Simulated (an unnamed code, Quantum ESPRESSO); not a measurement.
# F-AlN-H chair, 1 layer in a field-effect set-up, part 2 of 7

How rigid are the bands of F-AlN-H chair, 1 layer under field-effect doping?

Quantum ESPRESSO 7.5; plane-wave DFT, LDA, GBRV ultrasoft pseudopotentials; geometry by the unnamed code with PAW datasets.

So far: Starting point; Geometry from the unnamed code.

## Step 3: Self-consistent run: neutral sheet, no gate

The neutral sheet is the reference for densities and bands.

Level of this step: plane-wave DFT, LDA, GBRV ultrasoft pseudopotentials (Quantum ESPRESSO 7.5).

g0.in

```
&control
  prefix = 'g0'
  outdir = './out'
  pseudo_dir = './pseudo'
  calculation = 'scf'
  tprnfor = .true.
  tefield = .true.
  dipfield = .true.
/
&system
  ibrav = 0
  nat = 4
  ntyp = 4
  ecutwfc = 40
  ecutrho = 200
  occupations = 'smearing'
  smearing = 'fd'
  degauss = 0.004
  edir = 3
  emaxpos = 0.215987
  eopreg = 0.01
  eamp = 0.0
  nbnd = 14
/
&electrons
  conv_thr = 1e-07
  mixing_beta = 0.4
  electron_maxstep = 120
  mixing_mode = 'local-TF'
/
ATOMIC_SPECIES
  H   1.0080  h_lda_v1.4.uspp.F.UPF
  N   14.0070  n_lda_v1.2.uspp.F.UPF
  Al  26.9815  al_lda_v1.uspp.F.UPF
  F   18.9984  f_lda_v1.4.uspp.F.UPF
CELL_PARAMETERS angstrom
  3.16612095792752 0.00000000000000 -0.00000000000000
  -1.58306047896376 2.74194118101956 0.00000000000000
  -0.00000000000000 -0.00000000000000 25.44000000000000
ATOMIC_POSITIONS crystal
  H   0.666666666667 0.333333333333 0.433239216250
  N   0.666666666667 0.333333333333 0.473633002395
  Al  0.333333333333 0.666666666667 0.499509576585
  F   0.333333333333 0.666666666667 0.563743990870
K_POINTS automatic
  12 12 1 0 0 0
```

The run is started by

```bash
$ OMP_NUM_THREADS=1 mpirun -n 4 pw.x -nk 4 -in g0.in > g0.out
```

The log of the run:

```text
Program PWSCF v.7.5 starts
[citation notice left out]

     Parallel version (MPI & OpenMP), running on       4 processor cores
     Number of MPI processes:                 4
     Threads/MPI process:                     1

     MPI processes distributed on     1 nodes
[...]
Current dimensions of program PWSCF are:
     Max number of different atomic species (ntypx) = 10
     Max number of k-points (npk) =  40000
     Max angular momentum in pseudopotentials (lmaxx) =  4
     Presently no symmetry can be used with electric field

     K-points division:     npool     =       4
     Subspace diagonalization in iterative solution of the eigenvalue problem:
     a serial algorithm will be used

     G-vector sticks info
     --------------------
     sticks:   dense  smooth     PW     G-vecs:    dense   smooth      PW
     Sum         499     385    127                71455    50593    9947

     Using Slab Decomposition

     bravais-lattice index     =            0
     lattice parameter (alat)  =       5.9831  a.u.
     unit-cell volume          =    1490.3880 (a.u.)^3
     number of atoms/cell      =            4
     number of atomic types    =            4
     number of electrons       =        16.00
     number of Kohn-Sham states=           14
     kinetic-energy cutoff     =      40.0000  Ry
     charge density cutoff     =     200.0000  Ry
     scf convergence threshold =      1.0E-07
     mixing beta               =       0.4000
     number of iterations used =            8  local-TF  mixing
     Exchange-correlation=  SLA  PZ   NOGX NOGC
                           (   1   1   0   0   0   0   0)

     celldm(1)=   5.983101  celldm(2)=   0.000000  celldm(3)=   0.000000
     celldm(4)=   0.000000  celldm(5)=   0.000000  celldm(6)=   0.000000

     crystal axes: (cart. coord. in units of alat)
               a(1) = (   1.000000   0.000000  -0.000000 )
               a(2) = (  -0.500000   0.866025   0.000000 )
               a(3) = (  -0.000000  -0.000000   8.035069 )

     reciprocal axes: (cart. coord. in units 2 pi/alat)
               b(1) = (  1.000000  0.577350  0.000000 )
               b(2) = (  0.000000  1.154701  0.000000 )
               b(3) = (  0.000000  0.000000  0.124454 )

     PseudoPot. # 1 for H  read from file:
     ./pseudo/h_lda_v1.4.uspp.F.UPF
     Pseudo is Ultrasoft, Zval =  1.0
     Generated by new atomic code, or converted to UPF format
     Using radial grid of  615 points,  2 beta functions with:
                l(1) =   0
                l(2) =   0
     Q(r) pseudized with  8 coefficients,  rinner =    0.700

     PseudoPot. # 2 for N  read from file:
     ./pseudo/n_lda_v1.2.uspp.F.UPF
     Pseudo is Ultrasoft + core correction, Zval =  5.0
     Generated by new atomic code, or converted to UPF format
     Using radial grid of  729 points,  4 beta functions with:
                l(1) =   0
                l(2) =   0
                l(3) =   1
                l(4) =   1
     Q(r) pseudized with  8 coefficients,  rinner =    0.900   0.900   0.900

     PseudoPot. # 3 for Al read from file:
     ./pseudo/al_lda_v1.uspp.F.UPF
     Pseudo is Ultrasoft + core correction, Zval =  3.0
     Generated by new atomic code, or converted to UPF format
     Using radial grid of  893 points,  3 beta functions with:
                l(1) =   0
                l(2) =   1
                l(3) =   2
     Q(r) pseudized with  8 coefficients,  rinner =    0.900   0.900   0.900
                                                       0.900   0.900

     PseudoPot. # 4 for F  read from file:
     ./pseudo/f_lda_v1.4.uspp.F.UPF
     Pseudo is Ultrasoft, Zval =  7.0
     Generated by new atomic code, or converted to UPF format
     Using radial grid of  799 points,  4 beta functions with:
                l(1) =   0
                l(2) =   0
                l(3) =   1
                l(4) =   1
     Q(r) pseudized with  8 coefficients,  rinner =    0.950   0.950   0.950

     atomic species   valence    mass     pseudopotential
     H                 1.00     1.00800     H ( 1.00)
     N                 5.00    14.00700     N ( 1.00)
     Al                3.00    26.98150     Al( 1.00)
     F                 7.00    18.99840     F ( 1.00)

     No symmetry found

   Cartesian axes

     site n.     atom                  positions (alat units)
         1        H      tau(   1) = (   0.5000000   0.2886751   3.4811069  )
         2        N      tau(   2) = (   0.5000000   0.2886751   3.8056738  )
         3        Al     tau(   3) = (  -0.0000000   0.5773503   4.0135939  )
         4        F      tau(   4) = (  -0.0000000   0.5773503   4.5297218  )

     number of k points=    74  Fermi-Dirac smearing, width (Ry)=  0.0040
                       cart. coord. in units 2pi/alat
        k(    1) = (   0.0000000   0.0000000   0.0000000), wk =   0.0138889
        k(    2) = (   0.0000000   0.0962250   0.0000000), wk =   0.0277778
        k(    3) = (   0.0000000   0.1924501   0.0000000), wk =   0.0277778
        k(    4) = (   0.0000000   0.2886751   0.0000000), wk =   0.0277778
        k(    5) = (   0.0000000   0.3849002   0.0000000), wk =   0.0277778
        k(    6) = (   0.0000000   0.4811252   0.0000000), wk =   0.0277778
        k(    7) = (   0.0000000  -0.5773503   0.0000000), wk =   0.0138889
        k(    8) = (   0.0833333   0.0481125   0.0000000), wk =   0.0277778
        k(    9) = (   0.0833333   0.1443376   0.0000000), wk =   0.0277778
        k(   10) = (   0.0833333   0.2405626   0.0000000), wk =   0.0277778
[...]
k(   74) = (  -0.5000000  -0.8660254   0.0000000), wk =   0.0138889

     Dense  grid:    71455 G-vectors     FFT dimensions: (  27,  27, 225)

     Smooth grid:    50593 G-vectors     FFT dimensions: (  25,  25, 200)

     Initial potential from superposition of free atoms

     starting charge      15.9978, renormalised to      16.0000

     negative rho (up, down):  3.021E-04 0.000E+00

     Adding external electric field

     Computed dipole along edir(3) :
        Dipole               -0.0017 Ry au,         -0.0044 Debye
        Dipole field         -0.0000 Ry au,

        Potential amp.        0.0014 Ry
        Total length         47.5939 bohr

     Starting wfcs are   13 randomized atomic wfcs +    1 random wfcs

     Self-consistent Calculation

[...]
iteration # 11     ecut=    40.00 Ry     beta= 0.40
[...]
negative rho (up, down):  2.893E-03 0.000E+00

[...]
Dipole               -0.7670 Ry au,         -1.9496 Debye
[...]
total energy              =     -76.79818555 Ry
     estimated scf accuracy    <       0.00085851 Ry

     iteration # 12     ecut=    40.00 Ry     beta= 0.40
[...]
negative rho (up, down):  3.311E-03 0.000E+00

[...]
Dipole               -0.7270 Ry au,         -1.8477 Debye
[...]
total energy              =     -76.79809874 Ry
     estimated scf accuracy    <       0.00041086 Ry

     iteration # 13     ecut=    40.00 Ry     beta= 0.40
[...]
negative rho (up, down):  2.368E-03 0.000E+00

[...]
Dipole               -0.6856 Ry au,         -1.7425 Debye
[...]
total energy              =     -76.79804155 Ry
     estimated scf accuracy    <       0.00016712 Ry

     iteration # 14     ecut=    40.00 Ry     beta= 0.40
[...]
negative rho (up, down):  1.892E-03 0.000E+00

[...]
Dipole               -0.6769 Ry au,         -1.7206 Debye
[...]
total energy              =     -76.79804547 Ry
     estimated scf accuracy    <       0.00004053 Ry

     iteration # 15     ecut=    40.00 Ry     beta= 0.40
[...]
negative rho (up, down):  1.168E-03 0.000E+00

[...]
Dipole               -0.6749 Ry au,         -1.7155 Debye
[...]
total energy              =     -76.79805247 Ry
     estimated scf accuracy    <       0.00001935 Ry

     iteration # 16     ecut=    40.00 Ry     beta= 0.40
[...]
negative rho (up, down):  6.986E-04 0.000E+00

[...]
Dipole               -0.6740 Ry au,         -1.7130 Debye
[...]
total energy              =     -76.79805645 Ry
     estimated scf accuracy    <       0.00000794 Ry

     iteration # 17     ecut=    40.00 Ry     beta= 0.40
[...]
negative rho (up, down):  4.536E-04 0.000E+00

[...]
Dipole               -0.6727 Ry au,         -1.7098 Debye
[...]
total energy              =     -76.79805845 Ry
     estimated scf accuracy    <       0.00000325 Ry

     iteration # 18     ecut=    40.00 Ry     beta= 0.40
[...]
negative rho (up, down):  4.354E-04 0.000E+00

[...]
Dipole               -0.6731 Ry au,         -1.7109 Debye
[...]
total energy              =     -76.79805955 Ry
     estimated scf accuracy    <       0.00000149 Ry

     iteration # 19     ecut=    40.00 Ry     beta= 0.40
[...]
negative rho (up, down):  6.083E-04 0.000E+00

[...]
Dipole               -0.6730 Ry au,         -1.7107 Debye
[...]
total energy              =     -76.79806027 Ry
     estimated scf accuracy    <       0.00000115 Ry

     iteration # 20     ecut=    40.00 Ry     beta= 0.40
[...]
negative rho (up, down):  6.210E-04 0.000E+00

[...]
Dipole               -0.6720 Ry au,         -1.7082 Debye
[...]
total energy              =     -76.79806029 Ry
     estimated scf accuracy    <       0.00000040 Ry

     iteration # 21     ecut=    40.00 Ry     beta= 0.40
[...]
negative rho (up, down):  5.536E-04 0.000E+00

[...]
Dipole               -0.6718 Ry au,         -1.7077 Debye
[...]
total energy              =     -76.79806010 Ry
     estimated scf accuracy    <       0.00000022 Ry

     iteration # 22     ecut=    40.00 Ry     beta= 0.40
[...]
negative rho (up, down):  5.529E-04 0.000E+00

[...]
Dipole               -0.6716 Ry au,         -1.7069 Debye
[...]
End of self-consistent calculation

          k = 0.0000 0.0000 0.0000 (  6277 PWs)   bands (ev):

   -27.3411 -22.4255 -13.4288  -9.5057  -8.3074  -8.3074  -7.8473  -7.8473
    -4.7164  -2.5599  -1.0309  -0.1541   1.9629   3.5062

          k = 0.0000 0.0962 0.0000 (  6291 PWs)   bands (ev):

   -27.3287 -22.3701 -13.3807  -9.5326  -8.6115  -8.3806  -7.9729  -7.8533
    -4.5264  -2.3357  -0.8217  -0.0877   2.0632   3.5351

          k = 0.0000 0.1925 0.0000 (  6339 PWs)   bands (ev):

   -27.2949 -22.2128 -13.2453  -9.7945  -9.1724  -8.5644  -8.2201  -7.8795
    -4.0711  -1.7930  -0.3730   0.1170   2.3513   3.0576

          k = 0.0000 0.2887 0.0000 (  6336 PWs)   bands (ev):

   -27.2483 -21.9825 -13.0489 -10.6044  -9.3231  -8.7905  -8.5008  -7.9258
    -3.4430  -1.1214  -0.3211   0.6740   2.6209   2.9499

          k = 0.0000 0.3849 0.0000 (  6326 PWs)   bands (ev):

   -27.2013 -21.7307 -12.8321 -11.4442  -9.3523  -8.9970  -8.7507  -7.9772
    -2.6812  -0.8857   0.0308   1.1194   2.4526   3.4433

          k = 0.0000 0.4811 0.0000 (  6356 PWs)   bands (ev):

   -27.1667 -21.5297 -12.6328 -12.0669  -9.3659  -9.1388  -8.9202  -8.0164
    -1.9702  -0.9345   0.6657   1.3259   2.0644   3.7214

[...]
the Fermi energy is    -6.2474 ev

!    total energy              =     -76.79806011 Ry
     estimated scf accuracy    <       0.00000004 Ry
     smearing contrib. (-TS)   =      -0.00000000 Ry
     internal energy E=F+TS    =     -76.79806011 Ry

     The total energy is F=E-TS. E is the sum of the following terms:
     one-electron contribution =    -612.81943098 Ry
     hartree contribution      =     310.31775604 Ry
     xc contribution           =     -19.50410172 Ry
     ewald contribution        =     245.20391391 Ry
     electric field correction =       0.00380264 Ry

     convergence has been achieved in  22 iterations

     negative rho (up, down):  5.529E-04 0.000E+00

     Forces acting on atoms (cartesian axes, Ry/au):

     atom    1 type  1   force =    -0.00000001   -0.00000000   -0.01401493
     atom    2 type  2   force =     0.00000004    0.00000002    0.02476596
     atom    3 type  3   force =    -0.00000002   -0.00000001    0.00347407
     atom    4 type  4   force =    -0.00000001   -0.00000001   -0.01422511

     Total force =     0.032003     Total SCF correction =     0.000557

[...]
=------------------------------------------------------------------------------=
   JOB DONE.
=------------------------------------------------------------------------------=
[key lines of the parts left out:]
Dipole field         -0.0057 Ry au,
```

Read from the output:

| Property | Result |
| --- | --- |
| free energy | -1044.8908 eV |
| Fermi energy | -6.247 eV |
| dipole along the normal | -0.3554 e·Å |
| valence top, on the run's zero | -7.847 eV |
| conduction bottom, on the run's zero | -4.716 eV |
| gap by band count | 3.131 eV |

The run needed 22 iterations to bring the estimated error under 1e-07 Ry.

## Step 4: Density by pp.x

plot_num = 0 writes the valence density.

g0.rho.in

```
&inputpp
  prefix = 'g0'
  outdir = './out'
  filplot = 'g0.rho.dat'
  plot_num = 0
/
```

The run is started by

```bash
$ OMP_NUM_THREADS=1 mpirun -n 4 pp.x -in g0.rho.in > g0.rho.out
```

The log of the run:

```text
[banner, memory and clock lines left out]
Program POST-PROC v.7.5 starts

          URL

     ./out/g0.save/

     IMPORTANT: XC functional enforced from input :
     Exchange-correlation= PZ
                           (   1   1   0   0   0   0   0)
     Any further DFT definition will be discarded
     Please, verify this is what you really want

     negative rho (up, down):  5.529E-04 0.000E+00

     Adding external electric field

     Computed dipole along edir(3) :
        Dipole               -0.6716 Ry au,         -1.7069 Debye
        Dipole field         -0.0057 Ry au,

        Potential amp.        0.5390 Ry
        Total length         47.5939 bohr

     Calling punch_plot, plot_num =   0
     Writing data to file  g0.rho.dat
     Message from routine chdens:
     namelist plot not found or invalid, exiting
```

This step gave:

| Quantity | Value |
| --- | --- |
| electrons by integration | 16.00 e |

Mean over planes. Valence density, planar mean against z:

```
z (Å)  valence density, planar mean (e/Å³)
    8                               1.3e-5
    9                               2.8e-4
   10                              0.00719
   11                                0.161
   12                                0.683
   13                                0.145
   14                                0.599
   15                                0.151
   16                              0.00187
   17                               2.9e-5
```

Valence density in the ca plane at fractional y = 0.333, with atoms of H and N within 0.2 Å of it. It is the smooth field of the valence electrons, not physical close to the nuclei.

Ten steps, logarithmic in the rise over the least value, from '0' (0.0 e/Å³) to '9' (3.3 e/Å³), each cell a mean:
```
00000000000000000002356776422221000000000000
00000000000000000013678997421110000000000000
00000000000000000024789998521100000000000000
00000000000000000013578997421110000000000000
00000000000000000001345665422322000000000000
00000000000000000000123444333443100000000000
00000000000000000000122333334543100000000000
00000000000000000000123454333443100000000000
```
Columns run along c (16.0 Å, from fractional 0.14 to 0.77 of the cell), rows up along a (3.2 Å). Atoms in or near the plane, at fractional coordinates: H at (0.43, 0.67), N at (0.47, 0.67).

## Step 5: Potential by pp.x

The neutral sheet's potential is written as the reference.

g0.pot.in

```
&inputpp
  prefix = 'g0'
  outdir = './out'
  filplot = 'g0.pot.dat'
  plot_num = 11
/
```

The run is started by

```bash
$ OMP_NUM_THREADS=1 mpirun -n 4 pp.x -in g0.pot.in > g0.pot.out
```

(Continued in part 3 of 7.)

[Logs are printed without paths, hosts, clocks, repeated set-up lines and the standing remarks that a program may print on its own settings, such as how far it seeks lower states.]

[Hosts, paths, dates, database ids (printed as entryN), source tags and the programs' standing remarks are cut or masked in the printed files.]

[Maps of the electrostatic potential energy from the unnamed code leave out the sawtooth potential of an applied field or a dipole correction, so their vacuum need not be flat; planar profiles and work functions include it.]
